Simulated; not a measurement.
**How fast states decay through RbNaH2S2**

Aim: relax a made-up compound, RbNaH2S2, and see how good a tunnel barrier it would be. It is built by putting Na for part of the Rb in the RbHS structure of space group P2_1/m, with the volume rescaled by atomic radii. The parent structure comes from the Materials Project.

Method: LDA DFT, plane waves, PAW files, in the first sound run; inputs show where later runs differ.

Report form: the programs' logs are mostly left out.

The structure was built from a prototype and need not be the compound's stable phase.

## (1) Set-up

The structure is monoclinic, space group Pm (No. 6). The conventional cell has a = 4.347 Å, b = 4.878 Å, c = 6.542 Å, α = 90.00°, β = 101.59°, γ = 90.00°. Nearest to Na lie 3 H at 2.93 Å and 6 S at 3.23 to 3.32 Å. Rb has 3 H at 2.93 Å and 6 S at 3.23 to 3.32 Å nearest. Nearest to H lie 1 S at 1.27 Å and 2 H at 2.83 Å and 1 Na at 2.93 Å and 2 Rb at 2.93 Å. Nearest to H lie 1 S at 1.27 Å and 2 H at 2.83 Å and 1 Rb at 2.93 Å and 2 Na at 2.93 Å. S has 3 H at 1.27 to 3.33 Å and 2 Na at 3.23 to 3.32 Å and 4 Rb at 3.24 to 3.30 Å nearest. Nearest to S lie 3 H at 1.27 to 3.33 Å and 2 Rb at 3.23 to 3.32 Å and 4 Na at 3.24 to 3.30 Å. It derives from RbHS. Na for part of the Rb in the RbHS structure of space group P2_1/m. Farther neighbours and most contacts between anions are not listed.

## (2) Relaxing the new crystal

The substituted atoms don't fit the parent's cell, so cell and atoms relax together. A small smearing keeps the run stable in case the gap closes on the way.

File input.yaml:

```yaml
crystal:
  lattice:
    - [4.3469425461, 0.0, 0.0]
    - [0.0, 4.8784966789, 0.0]
    - [-1.314235815, 0.0, 6.4087959338]
  atoms:
    - { symbol: Na, position: [0.23093021, 0.25, 0.76158267] }
    - { symbol: Rb, position: [0.76906979, 0.75, 0.23841733] }
    - { symbol: H, position: [0.52105746, 0.25, 0.394465] }
    - { symbol: H, position: [0.47894254, 0.75, 0.605535] }
    - { symbol: S, position: [0.26510864, 0.25, 0.25988824] }
    - { symbol: S, position: [0.73489136, 0.75, 0.74011176] }
kpoints:
  mp_grid: { grid: [6, 4, 4] }
scf:
  occupations: { method: gaussian, width: 0.03 }
hamiltonian:
  xc: lda
output:
  forces: true
  stress: true
relax:
  f_tol: 0.02
  max_steps: 60
  cell: {}
```

The run is started by

```console
$ dft run input.yaml --threads 2 --pin off --max-ram 4096MiB --backend cpu --events-out ev --progress --plain --runs-dir out
```

Wall time 1.9 min (2 threads of Arm Neoverse V1, shared host); peak memory 0.4 GiB; 3.8 min of CPU time.

Step by step:

| step | energy less that of the first step (eV) | largest force component (eV/Å) | pressure (GPa) | volume (Å³) |
| --- | --- | --- | --- | --- |
| 1 | 0.0000 | 1.9920 | 0.85 | 135.91 |
| 2 | -0.2674 | 0.7467 | 0.41 | 126.18 |
| 3 | -0.2410 | 0.7461 | -0.03 | 118.67 |
| 4 | -0.3109 | 0.2897 | 0.20 | 122.85 |
| 5 | -0.3194 | 0.1810 | 0.14 | 122.28 |
| 6 | -0.3381 | 0.2805 | -0.07 | 121.10 |
| 7 | -0.3477 | 0.4063 | -0.08 | 121.35 |
| 8 | -0.3622 | 0.0477 | -0.14 | 124.49 |
| 9 | -0.3635 | 0.0304 | 0.02 | 124.10 |
| 10 | -0.3639 | 0.0289 | 0.00 | 124.17 |
| 11 | -0.3708 | 0.3615 | -0.55 | 124.33 |
| 12 | -0.3584 | 0.3868 | 0.07 | 120.77 |
| 13 | -0.3849 | 0.3200 | -0.40 | 122.39 |
| 14 | -0.4021 | 0.1654 | 0.11 | 119.57 |
| 15 | -0.3931 | 0.6282 | -0.26 | 117.19 |
| 16 | -0.4072 | 0.1269 | -0.09 | 119.08 |
| 17 | -0.4144 | 0.0096 | 0.06 | 118.24 |
| 18 | -0.4052 | 0.2314 | 0.35 | 116.65 |
| 19 | -0.4150 | 0.0100 | -0.01 | 118.56 |
| 20 | -0.4151 | 0.0087 | -0.01 | 118.59 |
| 21* | -0.4154 | 0.0082 | 0.00 | 118.59 |

Relaxation steps marked * repeat the geometry before them on a plane-wave basis chosen anew for their cell, so energy and pressure can jump there. Relaxation steps 3, 12, 15, 18 were tried and not accepted.

Forces are held to the 2 operations that the run works with; a distortion that breaks them can't arise in this run.

| cell as run | before | after | change |
| --- | --- | --- | --- |
| a (Å) | 4.347 | 3.758 | -13.5 % |
| b (Å) | 4.878 | 5.387 | +10.4 % |
| c (Å) | 6.542 | 6.075 | -7.1 % |
| β (°) | 101.59 | 105.33 | +3.7 % |
| volume (Å³/atom) | 22.65 | 19.77 | -12.7 % |

The atoms that moved most (Å, as changes of fractional coordinates times the final cell):

| atom | dx | dy | dz | length |
| --- | --- | --- | --- | --- |
| S6 | 0.712 | 0.000 | 0.016 | 0.713 |
| Na1 | -0.486 | 0.000 | -0.108 | 0.498 |
| H4 | 0.170 | 0.000 | 0.406 | 0.440 |
| Rb2 | -0.382 | 0.000 | -0.188 | 0.426 |
| H3 | 0.263 | 0.000 | -0.261 | 0.371 |
| S5 | -0.278 | 0.000 | 0.135 | 0.309 |

Final coordinates:

```cif
data_structure
_symmetry_space_group_name_H-M 'P 1'
_symmetry_Int_Tables_number 1
_cell_length_a 3.7580
_cell_length_b 5.3868
_cell_length_c 6.0747
_cell_angle_alpha 90.000
_cell_angle_beta 105.332
_cell_angle_gamma 90.000
_cell_volume 118.59
loop_
_atom_site_label
_atom_site_type_symbol
_atom_site_fract_x
_atom_site_fract_y
_atom_site_fract_z
_atom_site_occupancy
Na1 Na 0.09352 0.25000 0.73972 1
Rb2 Rb 0.65474 0.75000 0.20367 1
H3 H 0.57560 0.25000 0.35172 1
H4 H 0.54987 0.75000 0.67598 1
S5 S 0.19882 0.25000 0.28100 1
S6 S 0.92745 0.75000 0.74790 1
```

This step gave:

* free energy: -6411.8587 eV
* Fermi energy: 3.914 eV
* pressure: -0.004226 GPa

The largest force component on a free atom ends at 0.0082 eV/Å.

## (3) The bulk crystal and its band edges

The energy window and the wavevectors of the next steps follow from the band edges, so these are searched first, off the mesh as well.

File input.yaml:

```yaml
crystal:
  lattice:
    - [3.7547810576, 0.0, -0.1548324692]
    - [0.0, 5.3867553016, 0.0]
    - [-1.3634772899, 0.0, 5.9196794155]
  atoms:
    - { symbol: Na, position: [0.0935237943, 0.25, 0.7397244365] }
    - { symbol: Rb, position: [0.6547398325, 0.75, 0.2036712946] }
    - { symbol: H, position: [0.5755959057, 0.25, 0.3517229513] }
    - { symbol: H, position: [0.5498719407, 0.75, 0.6759789044] }
    - { symbol: S, position: [0.1988226326, 0.25, 0.2810032665] }
    - { symbol: S, position: [0.9274458943, 0.75, 0.7478991467] }
kpoints:
  mp_grid: { grid: [6, 6, 4] }
  band_path: { path: [VBM, CBM], npoints: 30 }
scf:
  occupations: { method: fixed }
hamiltonian:
  xc: lda
output:
  eigenvalues: true
  write_potential: true
  write_density: true
  volumetric_format: npy
  elf: true
```

It took 28 s on 2 threads; peak memory 0.41 GiB; 56 s of CPU time.

Numbers from this step:

- free energy: -6411.8588 eV
- Fermi energy: 2.626 eV
- gap on the k-mesh: 2.576 eV
- gap on path: 2.576 eV, by band count; negative where bands overlap
- direct gap on path: 2.576 eV
- edge places on path: 0, 0 1/A along the path

Levels at VBM (eV): -3.14, -2.76, -1.32, -1.08, -0.15, 0.00, 2.58, 3.41, 4.60, 4.94, 5.51.

Electrostatic potential energy in the ac plane at fractional y = 0.250, with atoms of Na and H and S within 0.2 Å of it. With pseudopotentials it is smooth inside the atoms' cores, unlike the true potential.

Values in eV, 22 rows by 14 columns, each cell a mean:
```
  6   6   5   5   5   5   6   6   7   7   7   7   7   7
  4   3   2   2   3   4   5   6   6   6   7   6   6   5
 -1  -5  -7  -4   0   2   4   5   6   6   6   6   5   3
-16 -29 -32 -19  -6   1   4   5   6   6   6   4   3  -2
-39 -44 -45 -34 -10   0   4   5   6   6   5   3   0 -11
-45 -45 -45 -32  -8   1   4   5   6   5   5   2  -3 -23
-45 -45 -39 -16  -2   3   5   6   6   5   5   2  -4 -21
-22 -23 -13  -2   2   5   6   6   6   6   5   3  -1  -9
 -3  -2   1   3   5   6   7   7   7   6   5   4   2   0
  3   4   5   6   6   7   7   7   7   6   6   5   4   3
  6   6   6   6   6   6   6   6   6   6   5   5   5   6
  6   6   4   2   2   3   4   4   4   3   4   5   6   6
  5   0  -7 -15 -14  -8  -1  -3 -13  -8   1   5   6   6
 -1 -15 -28 -33 -33 -23 -10 -24 -39 -24  -1   5   6   5
-13 -30 -32 -29 -35 -31 -16 -28 -36 -15   2   5   5   2
-24 -34 -26 -24 -34 -29 -10  -7  -6   2   5   6   4  -2
-25 -35 -30 -31 -34 -19  -2   2   4   6   6   6   4  -3
-16 -28 -32 -29 -18  -4   4   6   7   7   7   6   4  -1
 -4 -10 -13  -8  -1   4   6   7   7   7   7   7   5   3
  4   3   3   4   6   7   7   7   7   7   7   7   7   6
  7   7   7   7   7   7   7   7   7   7   7   7   7   7
  7   7   7   7   7   7   7   7   7   7   7   7   7   7
```
Columns run along a (3.8 Å; values clipped at the 3rd and 97th percentile), rows up along c (6.1 Å). Atoms in or near the plane, at fractional coordinates: Na at (0.09, 0.74), H at (0.58, 0.35), S at (0.20, 0.28).

ELF in the ac plane at fractional y = 0.250, with atoms of Na and H and S within 0.2 Å of it. It is the smooth field of the valence electrons, not physical close to the nuclei.

Values in units of 1e-1, 22 rows by 14 columns, each cell a mean:
```
1.0 0.7 0.5 0.3 0.3 0.3 0.3 0.2 0.1 0.1 0.2 0.6 1.0 1.2
0.2 0.3 0.5 0.4 0.2 0.1 0.1 0.1 0.1 0.1 0.2 0.2 0.2 0.2
1.9 3.4 4.2 3.6 1.9 0.5 0.1 0.0 0.1 0.1 0.1 0.1 0.1 0.4
5.5 6.0 6.0 6.0 4.4 1.3 0.1 0.0 0.1 0.1 0.1 0.1 0.5 2.6
5.7 4.2 4.4 6.0 5.2 1.7 0.1 0.0 0.1 0.1 0.1 0.2 1.9 5.2
4.5 2.5 3.7 6.0 4.5 1.0 0.1 0.1 0.1 0.1 0.1 0.5 3.4 6.0
5.3 4.5 5.4 5.5 2.5 0.4 0.1 0.2 0.2 0.1 0.1 0.6 3.6 6.0
5.9 5.7 4.9 2.2 0.5 0.3 0.6 0.7 0.4 0.2 0.1 0.3 2.2 4.9
2.7 2.2 1.1 0.4 0.8 1.7 2.1 1.6 1.0 0.5 0.2 0.1 0.6 1.7
0.4 0.5 1.1 2.7 4.2 4.6 3.7 2.8 2.1 1.4 0.6 0.2 0.2 0.3
2.2 4.2 6.2 7.5 7.3 6.3 5.1 4.7 4.9 4.5 2.7 0.8 0.4 0.8
6.1 7.9 8.6 8.5 7.9 6.9 6.3 6.9 7.9 7.9 5.5 1.6 1.0 2.6
8.2 8.9 9.1 8.5 7.8 7.4 7.9 8.9 9.7 9.5 7.2 2.0 1.7 4.9
8.6 8.9 8.3 6.5 6.0 7.4 8.9 9.7 9.9 9.7 7.0 1.8 2.6 6.3
8.5 7.6 4.4 1.7 3.1 7.2 9.2 9.8 9.9 9.2 5.1 1.4 3.6 7.1
7.7 4.9 0.9 0.3 2.6 7.0 8.7 9.2 9.1 6.9 2.4 1.5 4.5 7.4
7.5 5.4 2.8 2.8 5.1 7.2 7.6 7.6 6.6 3.4 1.0 1.7 5.1 7.3
8.3 8.2 8.0 7.9 7.8 7.3 6.2 5.0 3.0 1.0 0.5 2.2 5.4 7.5
8.7 9.0 9.0 8.8 8.2 7.1 5.3 3.4 1.4 0.4 0.5 2.4 5.5 7.6
8.5 8.9 8.9 8.6 7.9 6.5 4.3 2.2 0.7 0.3 0.5 2.4 5.3 7.3
7.7 8.1 8.1 7.6 6.7 5.1 3.0 1.3 0.3 0.2 0.5 2.0 4.3 6.3
5.4 5.4 5.0 4.2 3.5 2.5 1.5 0.6 0.2 0.2 0.4 1.3 2.9 4.4
```
Columns run along a (3.8 Å), rows up along c (6.1 Å). Atoms in or near the plane, at fractional coordinates: Na at (0.09, 0.74), H at (0.58, 0.35), S at (0.20, 0.28).

Valence density in the ac plane at fractional y = 0.250, with atoms of Na and H and S within 0.2 Å of it. It is the smooth field of the valence electrons, not physical close to the nuclei.

Ten steps, logarithmic in the rise over the least value, from '_' (0 e/Å³) to '@' (18 e/Å³), each cell a mean:
```
____________________________
____________________________
..::--::..__________________
==**##++::________________..
##@@@@##--..____________..--
@@@@@@##--______________::++
%%@@%%++..______________::++
++**==::________________..--
::::..____________________..
____________________________
__..............____________
....::::::::::........______
::::--------------::..____..
::--==============--........
--==------========::......::
----::..--====--::........::
--------==----::....____..::
--======----::..________..::
--------::::..__________..::
::::::::....______________..
........____________________
____________________________
```
Columns run along a (3.8 Å), rows up along c (6.1 Å). Atoms in or near the plane, at fractional coordinates: Na at (0.09, 0.74), H at (0.58, 0.35), S at (0.20, 0.28).

The searched edges give 2.58 eV, as on the mesh.

## (4) Complex bands, plane (010), k-mesh 4×6×4

This step: LDA DFT, plane waves, PAW files; complex bands by layer matching along the plane's normal.

The same crystal is laid in a cell whose first two vectors span the (010) plane (indices of the standard conventional cell, whose axes can be ordered otherwise than in the bulk input). At fixed energy and wavevector in the plane the solver finds all kz, real and complex. A few wavevectors are listed, (0, 0) and (0.5, 0) in units of the plane's reciprocal vectors; the slowest state needn't be among them.

File input.yaml:

```yaml
crystal:
  lattice:
    - [6.074674864, 0.0, 0.0]
    - [-0.993652733, 3.624225177, 0.0]
    - [0.0, 0.0, 5.386755302]
  atoms:
    - { symbol: Na, position: [0.7397244365, 0.0935237943, 0.25] }
    - { symbol: Rb, position: [0.2036712946, 0.6547398325, 0.75] }
    - { symbol: H, position: [0.3517229513, 0.5755959057, 0.25] }
    - { symbol: H, position: [0.6759789044, 0.5498719407, 0.75] }
    - { symbol: S, position: [0.2810032665, 0.1988226326, 0.25] }
    - { symbol: S, position: [0.7478991467, 0.9274458943, 0.75] }
kpoints:
  mp_grid: { grid: [4, 6, 4] }
scf:
  occupations: { method: fixed }
hamiltonian:
  xc: lda
output:
  eigenvalues: true
  transmission:
    leads: [[0, 0]]
    kpoints: [[0.0, 0.0], [0.5, 0.0]]
    e_range: [-1.0, 3.58]
    de: 0.09
```

The job ended after 34 s (2 threads; peak memory 0.57 GiB).

This step gave:

- free energy: -6411.8587 eV
- level to which the leads are filled: 1.288 eV from the Fermi level
- decay constant at the filling level, zone centre: 0.2475 Å⁻¹
- decay constant at the filling level, slowest listed point: 0.2475 Å⁻¹

K parallel (0, 0); values up to 1.5 1/Å, a degenerate pair printed once or twice; energies at which all values exceed this have no row. Table of Im kz of the slowest decaying states by energy, zero at the highest filled level on the SCF mesh:

| energy (eV) | decay 1 (Å⁻¹) | decay 2 (Å⁻¹) | decay 3 (Å⁻¹) | decay 4 (Å⁻¹) |
| --- | --- | --- | --- | --- |
| -1.00 | 0.373 | 0.847 | 0.914 | 1.30 |
| -0.82 | 0.160 | 0.365 | 0.844 | 0.949 |
| -0.64 | 0.211 | 0.379 | 0.839 | 0.975 |
| -0.46 | 0.147 | 0.392 | 0.833 | 0.994 |
| -0.28 | 0.401 | 0.826 | 1.01 | 1.33 |
| -0.10 | 0.0706 | 0.404 | 0.818 | 1.02 |
| -0.01 | 0.113 | 0.404 | 0.814 | 1.02 |
| 0.08 | 0.163 | 0.401 | 0.810 | 1.03 |
| 0.26 | 0.189 | 0.327 | 0.375 | 0.801 |
| 0.44 | 0.214 | 0.386 | 0.791 | 1.04 |
| 0.62 | 0.230 | 0.410 | 0.780 | 1.04 |
| 0.80 | 0.241 | 0.427 | 0.768 | 1.04 |
| 0.98 | 0.247 | 0.439 | 0.755 | 1.04 |
| 1.16 | 0.248 | 0.448 | 0.742 | 1.04 |
| 1.34 | 0.246 | 0.455 | 0.727 | 1.03 |
| 1.52 | 0.239 | 0.460 | 0.711 | 1.03 |
| 1.70 | 0.228 | 0.464 | 0.693 | 1.03 |
| 1.88 | 0.212 | 0.467 | 0.672 | 1.02 |
| 2.06 | 0.190 | 0.472 | 0.648 | 1.02 |
| 2.24 | 0.160 | 0.486 | 0.611 | 1.01 |
| 2.42 | 0.113 | 0.451 | 0.515 | 0.659 |
| 2.60 | 0.413 | 0.494 | 0.678 | 0.994 |
| 2.78 | 0.380 | 0.470 | 0.688 | 0.954 |
| 2.96 | 0.341 | 0.445 | 0.693 | 0.913 |
| 3.14 | 0.285 | 0.418 | 0.696 | 0.869 |
| 3.32 | 0.178 | 0.393 | 0.700 | 0.822 |
| 3.50 | 0.372 | 0.710 | 0.763 | 0.965 |

K parallel (0, 0). Table of Re kz of states that move upwards by energy, zero at the highest filled level on the SCF mesh:

| energy (eV) | channel 1 (Å⁻¹) | channel 2 (Å⁻¹) |
| --- | --- | --- |
| -1.00 | -0.422 | 0.260 |
| -0.82 | -0.341 | - |
| -0.55 | -0.237 | - |
| -0.37 | -0.549 | -0.165 |
| -0.10 | -0.218 | - |
| -0.01 | -0.0683 | - |
| 0.08 | - | - |
| 0.26 | - | - |
| 0.53 | - | - |
| 0.71 | - | - |
| 0.89 | - | - |
| 1.16 | - | - |
| 1.34 | - | - |
| 1.61 | - | - |
| 1.79 | - | - |
| 1.97 | - | - |
| 2.24 | - | - |
| 2.42 | - | - |
| 2.60 | 0.0458 | - |
| 2.87 | 0.170 | - |
| 3.05 | 0.225 | - |
| 3.32 | 0.301 | - |
| 3.50 | 0.194 | 0.356 |

K parallel (0.5, 0); values up to 1.5 1/Å, a degenerate pair printed once or twice; energies at which all values exceed this have no row. Table of Im kz of the slowest decaying states by energy, zero at the highest filled level on the SCF mesh:

| energy (eV) | decay 1 (Å⁻¹) | decay 2 (Å⁻¹) | decay 3 (Å⁻¹) | decay 4 (Å⁻¹) |
| --- | --- | --- | --- | --- |
| -1.00 | 0.0575 | 0.822 | 0.835 | 0.955 |
| -0.82 | 0.115 | 0.720 | 0.845 | 0.949 |
| -0.64 | 0.199 | 0.615 | 0.845 | 0.941 |
| -0.46 | 0.194 | 0.481 | 0.841 | 0.931 |
| -0.28 | 0.376 | 0.835 | 0.919 | 1.08 |
| -0.10 | 0.203 | 0.370 | 0.379 | 0.828 |
| -0.01 | 0.275 | 0.374 | 0.428 | 0.824 |
| 0.08 | 0.338 | 0.380 | 0.451 | 0.819 |
| 0.26 | 0.392 | 0.455 | 0.810 | 0.882 |
| 0.44 | 0.402 | 0.497 | 0.800 | 0.869 |
| 0.62 | 0.411 | 0.528 | 0.790 | 0.858 |
| 0.80 | 0.418 | 0.551 | 0.778 | 0.846 |
| 0.98 | 0.423 | 0.568 | 0.766 | 0.836 |
| 1.16 | 0.426 | 0.581 | 0.754 | 0.825 |
| 1.34 | 0.428 | 0.590 | 0.740 | 0.815 |
| 1.52 | 0.429 | 0.597 | 0.726 | 0.804 |
| 1.70 | 0.428 | 0.601 | 0.711 | 0.794 |
| 1.88 | 0.426 | 0.603 | 0.695 | 0.782 |
| 2.06 | 0.422 | 0.604 | 0.677 | 0.770 |
| 2.24 | 0.416 | 0.604 | 0.658 | 0.758 |
| 2.42 | 0.408 | 0.604 | 0.635 | 0.745 |
| 2.60 | 0.397 | 0.546 | 0.606 | 0.668 |
| 2.78 | 0.379 | 0.451 | 0.611 | 0.700 |
| 2.96 | 0.311 | 0.392 | 0.616 | 0.700 |
| 3.14 | 0.145 | 0.368 | 0.621 | 0.683 |
| 3.32 | 0.344 | 0.623 | 0.665 | 0.749 |
| 3.50 | 0.316 | 0.607 | 0.646 | 0.738 |

At the listed wavevectors the last open channel is at -0.01 eV and the next at +2.60 eV on the grid. At +1.25 eV, the grid energy nearest the filling level (the middle of the gap on the SCF mesh), the slowest state at the listed wavevectors decays with κ = 0.247 Å⁻¹, its amplitude falling by e over 4.0 Å. Through 1 nm of this crystal that state's transmission falls by exp(−2 × 0.247 Å⁻¹ × 10 Å) = 0.0071.

## (5) Decay over the two-dimensional zone

The listed points could miss the slowest state, so one energy near mid-gap is solved on a mesh of 4×8.

Changes to input.yaml since step 4:

```diff
@@ -20,6 +20,2 @@
   eigenvalues: true
-  transmission:
-    leads: [[0, 0]]
-    kpoints: [[0.0, 0.0], [0.5, 0.0]]
-    e_range: [-1.0, 3.58]
-    de: 0.09
+  transmission: { leads: [[0, 0]], kmesh: [4, 8], e_range: [1.29, 1.3], de: 0.05 }
```

The job ended after 23 s (2 threads; peak memory 0.58 GiB).

This step gave:

```yaml
least_decay_constant_on_the_mesh: 0.2468 Å⁻¹
```

Slowest decay constant (1/Å; 0 where a channel is open) over k1 and k2. At 1.2900 eV from the Fermi level.

Values, 8 rows by 4 columns:
```
0.535 0.460 0.556 0.508
0.558 0.490 0.469 0.594
0.506 0.449 0.293 0.468
0.428 0.388 0.247 0.388
0.506 0.468 0.293 0.449
0.558 0.594 0.469 0.490
0.535 0.508 0.556 0.460
0.467 0.450 0.445 0.450
```
Columns: k1 (b1) from -0.5 to 0.25; rows upwards: k2 (b2) from -0.5 to 0.375.

The least value on the mesh is 0.247 Å⁻¹ at +1.29 eV. At that energy the listed points give about 0.247 Å⁻¹ by interpolation, so the mesh holds no clearly slower state.

(Continued in part 2 of 2.)

[Logs are printed without paths, hosts, clocks, repeated set-up lines and the standing remarks that a program may print on its own settings, such as how far it seeks lower states.]

[Hosts, paths, dates, database ids (printed as entryN), source tags and the programs' standing remarks are cut or masked in the printed files.]
